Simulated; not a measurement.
# Magnetic state of 1 ML Co on Au(001), 3 substrate layers from several starts

Wanted: the moments of 1 ML Co on Au(001), 3 substrate layers and the energy of each order that was tried.

Calculated with an electronic-structure code; PBE; plane-wave spin-polarised DFT, collinear, PAW, relaxation of atoms; PAW set soft_1.

Most raw output is cut from this account.

In doubt: warnings of the run leave room for a lower electronic state (steps 2, 3, 6), so energies may not be the lowest and differences between runs may mislead.

### Step 1. Set-up

The cell holds 4 atoms: 3 Au and 1 Co. Its edges and angles: a = 2.878 Å, b = 2.878 Å, c = 19.828 Å, α = 90.0°, β = 90.0°, γ = 90.0°. pseudomorphic film on the measured substrate lattice, hard-sphere layer spacings, unrelaxed, 14 A of vacuum. Vacuum lies along c.

### Step 2. A first, coarse relaxation

The free atoms are relaxed at fixed cell.

File input.yaml:

```yaml
crystal:
  lattice:
    - [2.877925, 0.0, 0.0]
    - [0.0, 2.877925, 0.0]
    - [0.0, 0.0, 19.827639]
  atoms:
    - { symbol: Au, position: [0.0, 0.0, 0.353043] }
    - { symbol: Au, position: [0.5, 0.5, 0.455677] }
    - { symbol: Au, position: [0.0, 0.0, 0.558312] }
    - { symbol: Co, position: [0.5, 0.5, 0.646957], spin: 2.0 }
magnetization:
  spin_polarized: true
kpoints:
  mp_grid: { grid: [10, 10, 1] }
hamiltonian:
  xc: pbe
  pseudopotentials: { kind: paw, paw: { folder: soft_1 } }
scf:
  occupations: { method: fermi_dirac, width: 0.1 }
  lower_state_search: "off"
relax:
  adjacent_minimum: "off"
  f_tol: 0.05
  max_steps: 40
```

Started as:

```console
$ dft run input.yaml --threads 4 --pin off --max-ram 8192MiB --backend cpu --events-out ev --progress --plain --runs-dir out
```

The job ended after 66 s (4 threads of Arm Neoverse V2, shared host; peak memory 0.96 GiB).

Relaxation path:

```tsv
step	energy less that of the first step (eV)	largest force component (eV/Å)
1	0.0000	0.8366
2	-0.0591	0.2356
3	-0.0705	0.0177
4	-0.0705	0.0177
```

The run keeps the 8 symmetry operations that it works with, so distortions that break them were not tested.

The atoms that moved most (Å):

```tsv
atom	dx	dy	dz	length
Au1	0.000	0.000	-0.133	0.133
Au3	0.000	0.000	0.113	0.113
Co4	0.000	0.000	0.053	0.053
Au2	0.000	0.000	-0.033	0.033
```

The relaxed structure:

```xyz
4
Lattice="2.8779 0.0000 0.0000 0.0000 2.8779 0.0000 0.0000 0.0000 19.8276" Properties=species:S:1:pos:R:3
Au    0.0000    0.0000    6.8668
Au    1.4390    1.4390    9.0023
Au    0.0000    0.0000   11.1826
Co    1.4390    1.4390   12.8810
```

The relaxation ends 18 meV an atom lower, with a largest force component of 0.018 eV/Å.

### Step 3. Relaxing the structure

Starting from the last geometry, the atoms are relaxed further.

input.yaml, the sections that differ from step 2:

```yaml
crystal:
  lattice:
    - [2.877925, 0.0, 0.0]
    - [0.0, 2.877925, 0.0]
    - [0.0, 0.0, 19.827639]
  atoms:
    - { symbol: Au, position: [0.0, 0.0, 0.34632225] }
    - { symbol: Au, position: [0.5, 0.5, 0.45402766] }
    - { symbol: Au, position: [0.0, 0.0, 0.56399074] }
    - { symbol: Co, position: [0.5, 0.5, 0.64964835], spin: 2.0 }
kpoints:
  mp_grid: { grid: [16, 16, 1] }
relax:
  adjacent_minimum: "off"
  f_tol: 0.01
  max_steps: 60
# magnetization, hamiltonian, scf: as in step 2
```

The job ended after 3 min (4 threads; peak memory 1.7 GiB).

Step by step:

```tsv
step	energy less that of the first step (eV)	largest force component (eV/Å)
1	0.0000	0.0389
2	0.0000	0.0343
3	-0.0013	0.0210
4	-0.0013	0.0243
5	-0.0013	0.0004
```

Relaxation steps 2, 4 were tried and not accepted.

Forces are held to the 8 operations that the run works with; a distortion that breaks them can't arise in this run.

The relaxation ends 0.3 meV an atom lower, with a largest force component of 4.2e-4 eV/Å.

### Step 4. Run 1 (ferro +)

The first start has every moment pointing the same way.

input.yaml, the sections that differ from step 3:

```yaml
crystal:
  lattice:
    - [2.877925, 0.0, 0.0]
    - [0.0, 2.877925, 0.0]
    - [0.0, 0.0, 19.827639]
  atoms:
    - { symbol: Au, position: [0.0, 0.0, 0.34642565] }
    - { symbol: Au, position: [0.5, 0.5, 0.45391379] }
    - { symbol: Au, position: [0.0, 0.0, 0.56398618] }
    - { symbol: Co, position: [0.5, 0.5, 0.64966338], spin: 2.0 }
scf:
  occupations: { method: fermi_dirac, width: 0.1 }
checkpoint:
  write: ground.run
  compress: false
  write_wavefunctions: false
  write_every: 100000
# magnetization, kpoints, hamiltonian: as in step 3
# relax: removed
```

It took 3.3 min on 4 threads; peak memory 2.7 GiB.

Site moment by atom:

```tsv
atom	site moment (μB)
Au1	0.00
Au2	-0.01
Au3	0.04
Co4	1.99
```

The run ends ferromagnetic, with moments up to 1.99 μB.

### Step 5. Start 2: antiferro q=(1/2,1/2,0) +−

Wavevectors q are in fractions of the reciprocal vectors of the first cell as typed.

Opposed moments come next; the k mesh has the same density, so that energies compare.

This order needs a doubled cell of 8 atoms.

input.yaml, the sections that differ from step 4:

```yaml
crystal:
  lattice:
    - [5.75585, 0.0, 0.0]
    - [2.877925, 2.877925, 0.0]
    - [0.0, 0.0, 19.827639]
  atoms:
    - { symbol: Au, position: [0.0, 0.0, 0.34642565] }
    - { symbol: Au, position: [0.5, 0.0, 0.34642565] }
    - { symbol: Au, position: [0.0, 0.5, 0.45391379] }
    - { symbol: Au, position: [0.5, 0.5, 0.45391379] }
    - { symbol: Au, position: [0.0, 0.0, 0.56398618] }
    - { symbol: Au, position: [0.5, 0.0, 0.56398618] }
    - { symbol: Co, position: [0.0, 0.5, 0.64966338], spin: 2.0 }
    - { symbol: Co, position: [0.5, 0.5, 0.64966338], spin: -2.0 }
kpoints:
  mp_grid: { grid: [8, 16, 1] }
output:
  write_density: true
  write_potential: true
  elf: true
  volumetric_format: npy
# magnetization, hamiltonian, scf, checkpoint: as in step 4
```

Run time: 4.6 min. Hardware: 4 threads; peak memory 4.3 GiB.

The run was cut off at the time limit after its SCF loop had closed; no result of it is taken.

### Step 6. Run 3 (antiferro q=(0,1/2,0) +−)

A self-consistent run from these starting moments shows which magnetic state they lead to.

The cell is doubled to 8 atoms to hold this order.

input.yaml, the sections that differ from step 5:

```yaml
crystal:
  lattice:
    - [2.877925, 0.0, 0.0]
    - [0.0, 5.75585, 0.0]
    - [0.0, 0.0, 19.827639]
  atoms:
    - { symbol: Au, position: [0.0, 0.0, 0.34642565] }
    - { symbol: Au, position: [0.0, 0.5, 0.34642565] }
    - { symbol: Au, position: [0.5, 0.25, 0.45391379] }
    - { symbol: Au, position: [0.5, 0.75, 0.45391379] }
    - { symbol: Au, position: [0.0, 0.0, 0.56398618] }
    - { symbol: Au, position: [0.0, 0.5, 0.56398618] }
    - { symbol: Co, position: [0.5, 0.25, 0.64966338], spin: 2.0 }
    - { symbol: Co, position: [0.5, 0.75, 0.64966338], spin: -2.0 }
kpoints:
  mp_grid: { grid: [16, 8, 1] }
# magnetization, hamiltonian, scf, checkpoint: as in step 5
# output: removed
```

The job ended after 3.5 min (4 threads; peak memory 5.4 GiB; 14 min of CPU time).

Site moment by atom:

```tsv
atom	site moment (μB)
Au1	0.00
Au2	0.00
Au3	0.00
Au4	0.00
Au5	0.00
Au6	0.00
Co7	1.95
Co8	-1.95
```

The run ends antiferromagnetic, with moments up to 1.95 μB, 21.6 meV an atom above the first run in free energy.

### Step 7. Energies of the orders

Lowest of the starts tried; no proof of the ground state. Ranking, by row:

```tsv
typed order	final state	order kept	energy over the lowest (meV an atom)	energy (meV a magnetic atom)	largest moment (μB)	net moment (μB a cell)	atoms
ferro +	ferromagnetic	yes	0	0	1.988	1.955	4
antiferro q=(0,1/2,0) +-	antiferromagnetic	yes	21.64	86.56	1.95	0	8
```

### Step 8. Outcome

| Item | Value |
| --- | --- |
| lowest state found | ferromagnetic (typed ferro +) |
| largest site moment in that state | 1.99 μB |
| net moment a cell in that state | 1.95 μB |
| next state | antiferromagnetic, 86.6 meV a magnetic atom higher |

What this shows: Of the runs that finished, the ferromagnetic state from the start «ferro +» lies lowest, with moments up to 1.99 μB, 87 meV a magnetic atom below the next, an antiferromagnetic state. The moments on Co change by no more than 2 % between the orders, so they keep their size. Not in the ranking, since the run did not finish: «antiferro q=(1/2,1/2,0) +−».

To bear in mind: Only free energies at a smearing of 0.1 eV are compared; with states at the Fermi level the differences shift at zero width. Only 2 distinct collinear end states were compared; further patterns, canted and longer-period orders are not in the ranking.

[Logs and program files are shortened in this print: banners, set-up blocks, solver, clock and traceback lines can be left out without a mark of their own.]

[Logs are printed without paths, hosts, clocks, repeated set-up lines and the standing remarks that a program may print on its own settings, such as how far it seeks lower states.]

[Hosts, paths, dates, database ids (printed as entryN), source tags and the programs' standing remarks are cut or masked in the printed files.]

[Where a cell is said to come from a database of computed structures, the database is the Materials Project.]
